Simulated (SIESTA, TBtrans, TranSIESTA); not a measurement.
# 2 layers of MgO(001) between V(100) leads: electron transport, part 2 of 6

How does 2 layers of MgO(001) between V(100) leads carry current as the voltage rises? The current runs along the third cell vector; the first and last atoms are layers of the leads.

SIESTA 5.4.2, TranSIESTA 5.4.2 and TBtrans 5.4.2; PBEsol, numerical atomic orbitals (SZP), PseudoDojo norm-conserving files converted to PSML; Green functions with half-infinite leads (the session's first sound run).

So far. Step 2 (The electrode): SIESTA lists orbital radii in bohr. The longest on the lead's atoms, 7.31 bohr, is 3.87 Å, so two such orbitals overlap up to 7.74 Å; the nearest atoms of layers two apart are 10.68 Å apart. The projectors of the pseudopotentials let the Hamiltonian reach a little farther than the overlap.

### Step 3. The junction at zero bias, case first run

This step: PBEsol, numerical atomic orbitals (SZP), PseudoDojo norm-conserving files converted to PSML; open system by non-equilibrium Green functions (TranSIESTA 5.4.2).

The scattering region is made self-consistent with the leads attached; the density comes from a contour in the complex plane, and the charge is free to flow in or out.

DEV.fdf reads:

```
SystemLabel DEV
NumberOfAtoms 20
NumberOfSpecies 3
%block ChemicalSpeciesLabel
  1 23 V
  2 8 O
  3 12 Mg
%endblock ChemicalSpeciesLabel
LatticeConstant 1.0 Ang
%block LatticeVectors
  2.990000 0.000000 0.000000
  0.000000 2.990000 0.000000
  0.000000 0.000000 28.845000
%endblock LatticeVectors
AtomicCoordinatesFormat Ang
%block AtomicCoordinatesAndAtomicSpecies
  0.000000 0.000000 0.747500 1
  1.495000 1.495000 2.242500 1
  0.000000 0.000000 3.737500 1
  1.495000 1.495000 5.232500 1
  0.000000 0.000000 6.727500 1
  1.495000 1.495000 8.222500 1
  0.000000 0.000000 9.717500 1
  1.495000 1.495000 11.212500 1
  1.495000 1.495000 13.362500 2
  0.000000 0.000000 13.362500 3
  0.000000 0.000000 15.482500 2
  1.495000 1.495000 15.482500 3
  0.000000 0.000000 17.632500 1
  1.495000 1.495000 19.127500 1
  0.000000 0.000000 20.622500 1
  1.495000 1.495000 22.117500 1
  0.000000 0.000000 23.612500 1
  1.495000 1.495000 25.107500 1
  0.000000 0.000000 26.602500 1
  1.495000 1.495000 28.097500 1
%endblock AtomicCoordinatesAndAtomicSpecies
XC.Functional GGA
XC.Authors PBEsol
PAO.BasisSize SZP
PAO.EnergyShift 0.01 Ry
PAO.SplitNorm 0.15
Mesh.Cutoff 300 Ry
ElectronicTemperature 300 K
Spin non-polarized
MaxSCFIterations 200
SCF.MustConverge true
SCF.DM.Tolerance 0.002
SCF.H.Tolerance 0.03 eV
TS.SCF.DM.Tolerance 0.0001
TS.SCF.H.Tolerance 2.205e-04 Ry
SCF.Mixer.Method Pulay
SCF.Mixer.Weight 0.05
SCF.Mixer.History 10
WriteMullikenPop 1
%block kgrid.MonkhorstPack
  10 0 0 0.0
  0 10 0 0.0
  0 0 2 0.0
%endblock kgrid.MonkhorstPack
%block TS.Elecs
  Left
  Right
%endblock TS.Elecs
%block TS.Elec.Left
  HS ELEC.TSHS
  DM-init bulk
  chemical-potential Left
  semi-inf-direction -A3
  electrode-position 1
  bulk true
  Eta 0.0001 eV
  Out-of-core true
  tbt.Out-of-core false
%endblock TS.Elec.Left
%block TS.Elec.Right
  HS ELEC.TSHS
  DM-init bulk
  chemical-potential Right
  semi-inf-direction +A3
  electrode-position end -1
  bulk true
  Eta 0.0001 eV
  Out-of-core true
  tbt.Out-of-core false
%endblock TS.Elec.Right
%block TS.ChemPots
  Left
  Right
%endblock TS.ChemPots
%block TS.ChemPot.Left
  mu V/2
  contour.eq
    begin
      C-Left
      T-Left
    end
%endblock TS.ChemPot.Left
%block TS.Contour.C-Left
  part circle
  from -100.0 eV + V/2 to -10 kT + V/2
  points 40
  method g-legendre
%endblock TS.Contour.C-Left
%block TS.Contour.T-Left
  part tail
  from prev to inf
  points 10
  method g-fermi
%endblock TS.Contour.T-Left
%block TS.ChemPot.Right
  mu -V/2
  contour.eq
    begin
      C-Right
      T-Right
    end
%endblock TS.ChemPot.Right
%block TS.Contour.C-Right
  part circle
  from -100.0 eV - V/2 to -10 kT - V/2
  points 40
  method g-legendre
%endblock TS.Contour.C-Right
%block TS.Contour.T-Right
  part tail
  from prev to inf
  points 10
  method g-fermi
%endblock TS.Contour.T-Right
TS.Elecs.Neglect.Principal true
TS.Contours.Eq.Pole 2.5 eV
%block TS.Contours.nEq
  neq
%endblock TS.Contours.nEq
%block TS.Contour.nEq.neq
  part line
  from -|V|/2 - 5 kT to |V|/2 + 5 kT
  delta 0.02 eV
  method mid-rule
%endblock TS.Contour.nEq.neq
Diag.ParallelOverK true
SaveElectrostaticPotential true
DM.UseSaveDM true
SolutionMethod transiesta
TS.Voltage 0 eV
TS.SCF.dQ.Converge false
TS.Contours.nEq.Eta 0.005 eV
```

Run with:

```sh
OMP_NUM_THREADS=1 mpirun -n 4 siesta DEV.fdf > main.scf0.out
```

The log of the run:

```text
[set-up: chosen lines alone; mixer, timer, moment and ruler lines and repeats of a warning are left out throughout]
                           *  WELCOME TO SIESTA  *
reinit: Reading from file DEV.fdf
reinit: System Label: DEV
Semicore shell(s) with  8 electrons included in the valence for V
Semicore shell(s) with  8 electrons included in the valence for Mg
# WARNING: This information might be incomplete!
siesta: System type = bulk
initatomlists: Number of atoms, orbitals, and projectors:     20   242   330
redata: Spin configuration                          = none
redata: Mesh Cutoff                                 =   300.0000 Ry
redata: Max. number of SCF Iter                     =      200
Total number of electrons:   240.000000
siesta: k-grid: Number of k-points = 116
Electrode: Left has very few k-points in the semi-infinite direction, at least 20 is recommended.
ts: Voltage                                         =    0.0000 Volts
ts: Electronic temperature                          =  300.000000 K
ts: Solution method                                 =    BTD
ts:           >> Electrodes <<
ts: >> Left
ts:   Semi-infinite direction for electrode         = negative wrt. E3
ts:   Chemical shift                                =    0.000000 eV
ts:   Electronic temperature                        =  300.000000 K
ts:   Bulk H, S in electrode region                 =    T
ts: >> Right
ts:   Semi-infinite direction for electrode         = positive wrt. E3
ts:   Chemical shift                                =    0.000000 eV
ts:   Electronic temperature                        =  300.000000 K
ts:   Bulk H, S in electrode region                 =    T
ts:            >> Residual contour <<
ts:    Number of poles                              =   16
ts:          >> Equilibrium contour <<
 Left principal cell is perfect!
 Right principal cell is perfect!
Attempting to read DM, EDM from TSDE file... Failed...
Attempting to read DM from file... Failed...
transiesta: Initialization run using siesta
InitMesh: MESH = 32 x 32 x 320 = 327680
InitMesh: Mesh cutoff (required, used) =   300.000   316.563 Ry
[...]
iscf     Eharris(eV)        E_KS(eV)     FreeEng(eV)     dDmax    Ef(eV) dHmax(eV)
   scf:    1   -35511.111079   -36024.311288   -36024.349167  1.727511 -4.967764181.024098
   scf:    2    21705.556240   -17951.696922   -17951.734214  1.624501 -8.210134**********
   scf:    3   -35867.875906   -36158.506414   -36158.555392  1.441494 -4.962444 59.893845
   scf:    4   -36052.787962   -36145.215332   -36145.254801  0.188896 -5.238837105.229644
   scf:    5   -36211.250793   -36196.994546   -36197.031706  0.104782 -5.430559 21.506711
   scf:    6   -36198.649827   -36199.245074   -36199.292757  0.055634 -5.609538  8.653983
   scf:    7   -36147.907723   -36186.940868   -36186.988192  0.101157 -6.185068 58.154945
   scf:    8   -35450.275666   -35994.265718   -35994.339833  0.536231 -6.509702186.603519
   scf:    9   -32817.366459   -35352.487955   -35352.539997  0.860316 -6.138511399.862627
   scf:   10   -35425.996097   -35389.677658   -35389.730430  0.014528 -6.157722390.096519
   scf:   11   -32190.055723   -35399.411517   -35399.477697  0.989008 -6.750363395.780917
   scf:   12   -34891.872623   -36021.246167   -36021.300564  0.817903 -6.431721190.881739
   scf:   13   -36165.899899   -36102.004600   -36102.059096  0.045860 -6.498625134.157259
   scf:   14   -36056.549568   -36079.866918   -36079.921848  0.017384 -6.481156149.477560
   scf:   15   -36152.122784   -36118.705096   -36118.759885  0.058225 -6.472259128.941282
   scf:   16   -36019.749657   -36072.577937   -36072.632955  0.083382 -6.446186154.059632
   scf:   17   -36232.212391   -36165.824730   -36165.879184  0.126187 -6.524888 85.562834
   scf:   18   -36214.876444   -36194.747825   -36194.802542  0.069074 -6.553694 46.018454
   scf:   19   -35794.573805   -36092.529618   -36092.610850  0.398010 -6.713369142.133605
   scf:   20   -36202.867036   -36206.120332   -36206.179157  0.297441 -6.644536  2.041646
   scf:   21   -36182.335433   -36197.908027   -36197.964231  0.071938 -6.604850 38.787780
   scf:   22   -36208.276252   -36204.114733   -36204.172013  0.035891 -6.625141 19.800242
   scf:   23   -36082.886856   -36170.762470   -36170.834174  0.201662 -6.704928 79.388249
   scf:   24   -36212.781245   -36195.272729   -36195.340155  0.071417 -6.687344 43.823891
[... further lines left out ...]
ts-q:    83.406    77.341     0.762    77.341     0.761  0.269E+00
ts-scf:   11   -46348.083522   -46348.205837   -46348.205837  0.000431 -6.646342  6.762916
ts-q:    83.357    77.341     0.733    77.341     0.733  0.164E+00
ts-scf:   12   -46345.101822   -46346.615288   -46346.615288  0.006761 -6.646342  4.068309
ts-q:    83.326    77.341     0.694    77.341     0.695  0.551E-01
ts-scf:   13   -46341.857637   -46344.273132   -46344.273132  0.005765 -6.646342  1.623498
ts-q:    83.311    77.341     0.693    77.341     0.693  0.375E-01
ts-scf:   14   -46343.945861   -46344.114144   -46344.114144  0.001340 -6.646342  1.082577
ts-q:    83.294    77.341     0.679    77.341     0.679 -0.708E-02
ts-scf:   15   -46342.750526   -46343.460068   -46343.460068  0.002556 -6.646342  0.138234
ts-q:    83.295    77.341     0.685    77.341     0.685  0.551E-02
ts-scf:   16   -46344.046881   -46343.748503   -46343.748503  0.000646 -6.646342  0.198149
ts-q:    83.293    77.341     0.683    77.341     0.683 -0.224E-03
ts-scf:   17   -46343.530986   -46343.642499   -46343.642499  0.000281 -6.646342  0.058048
ts-q:    83.293    77.341     0.683    77.341     0.683 -0.844E-03
ts-scf:   18   -46343.628575   -46343.635833   -46343.635833  0.000507 -6.646342  0.035245
ts-q:    83.293    77.341     0.682    77.341     0.683 -0.169E-02
ts-scf:   19   -46343.592374   -46343.614508   -46343.614508  0.000043 -6.646342  0.014268
ts-q:    83.293    77.341     0.683    77.341     0.683 -0.135E-02
ts-scf:   20   -46343.635611   -46343.624901   -46343.624901  0.000058 -6.646342  0.022128
ts-q:    83.292    77.341     0.682    77.341     0.682 -0.220E-02
ts-scf:   21   -46343.581284   -46343.603504   -46343.603504  0.000024 -6.646342  0.004016
ts-q:    83.293    77.341     0.682    77.341     0.682 -0.216E-02
ts-scf:   22   -46343.598307   -46343.600884   -46343.600884  0.000070 -6.646342  0.002719
SCF Convergence by DM+H criterion
max |DM_out - DM_in|         :     0.0000699742
max |H_out - H_in|      (eV) :     0.0027190516
     Q(TS) - Q(dev)          :    -0.0021584448
SCF cycle converged after 22 iterations
[...]
siesta: E_KS(eV) =           -36206.0117
[...]
Max    1.127320    constrained
[...]
Max    1.127320    constrained
[...]
transiesta: Charge distribution, target =    240.00000
Total charge                  [Q]  :    239.99784
Device                        [D]  :     83.29276
Left                          [E1] :    77.34056
Left                 / device [C1] :     0.68224
Right                         [E2] :    77.34056
Right                / device [C2] :     0.68228
Other                         [O]  :      0.65944
Excess charge                [dQ]  : -2.15844E-03
[...]
siesta: Final energy (eV):
siesta:  Band Struct. =   -8326.978847
siesta:       Kinetic =   15853.298059
siesta:       Hartree =    8948.294040
siesta:         Edftu =       0.000000
siesta:       Eso     =       0.000000
siesta:    Ext. field =       0.000000
siesta:         Exch. =   -5223.655836
siesta:         Corr. =    -379.331003
siesta:     Bulk bias =       0.000000
siesta:   Exch.-corr. =   -5602.986839
siesta:  Ion-electron =  -36237.310360
siesta:       Ion-ion =  -19167.306627
siesta:       Ekinion =       0.000000
siesta: D3 dispersion =       0.000000
siesta:         Total =  -36206.011727
ts:         E-dN  =       0.000000
ts:     Band Stru =   -2996.964477
ts:       Kinetic =    5819.936914
ts:      Ion-elec =  -36341.538372
ts:         Total =  -46343.600884
siesta:         Fermi =      -6.646342
siesta: Atomic forces (eV/Ang):
siesta:      1   -0.000000    0.000000    0.013589
siesta:      2    0.000000    0.000000   -0.010601
siesta:      3    0.000000   -0.000000   -0.004180
siesta:      4    0.000000   -0.000000   -0.011851
siesta:      5   -0.000000    0.000000   -0.230067
siesta:      6    0.000000   -0.000000    0.605255
siesta:      7    0.000000   -0.000000    1.070510
siesta:      8   -0.000000   -0.000000   -1.127311
siesta:      9   -0.000000   -0.000000    0.218700
siesta:     10    0.000000    0.000000   -0.963485
siesta:     11   -0.000000   -0.000000   -0.219002
siesta:     12    0.000000    0.000000    0.963884
siesta:     13   -0.000000   -0.000000    1.127320
siesta:     14    0.000000   -0.000000   -1.069855
siesta:     15    0.000000   -0.000000   -0.605474
siesta:     16   -0.000000    0.000000    0.229852
siesta:     17    0.000000   -0.000000    0.011799
siesta:     18    0.000000   -0.000000    0.004087
siesta:     19   -0.000000    0.000000    0.010509
siesta:     20   -0.000000    0.000000   -0.013680
siesta: ----------------------------------------
siesta:    Tot   -0.000000    0.000000    0.000000
[...]
WARNING: BASIS_ENTHALPY and BASIS_HARRIS_ENTHALPY files are deprecated. They will be removed in future releases.
[...]
Mulliken Atomic Populations:
Atom #   charge [q] valence [e]  Species
     1    -0.000000   13.000000  V
     2    -0.000000   13.000000  V
     3     0.000002   12.999998  V
     4    -0.000024   13.000024  V
     5     0.001265   12.998735  V
     6    -0.012645   13.012645  V
     7     0.014076   12.985924  V
     8     0.119390   12.880610  V
     9    -0.568018    6.568018  O
    10     0.447044    9.552956  Mg
    11    -0.568020    6.568020  O
    12     0.447045    9.552955  Mg
    13     0.119392   12.880608  V
    14     0.014068   12.985932  V
    15    -0.012657   13.012657  V
    16     0.001261   12.998739  V
    17    -0.000023   13.000023  V
    18     0.000002   12.999998  V
    19     0.000000   13.000000  V
    20     0.000000   13.000000  V
--------------------
 Total     0.002158
[...]
Job completed
Job completed
```

The job ended after 3.6 min (4 MPI ranks of Arm Neoverse V1, shared host; peak memory 0.93 GiB).

Numbers from this step:

* orbitals: 242
* excess charge of the open region: -0.00216 e

The open region is not held to a fixed charge; it ends 0.0022 electron under neutrality, which is small.

(Part 2 of 6 ends here.)

[Logs are printed without paths, hosts, clocks, repeated set-up lines and the standing remarks that a program may print on its own settings, such as how far it seeks lower states.]

[Hosts, paths, dates, database ids (printed as entryN), source tags and the programs' standing remarks are cut or masked in the printed files.]

[The hand estimate by Mott's formula is printed only where it lies within 25 % of the full integral.]
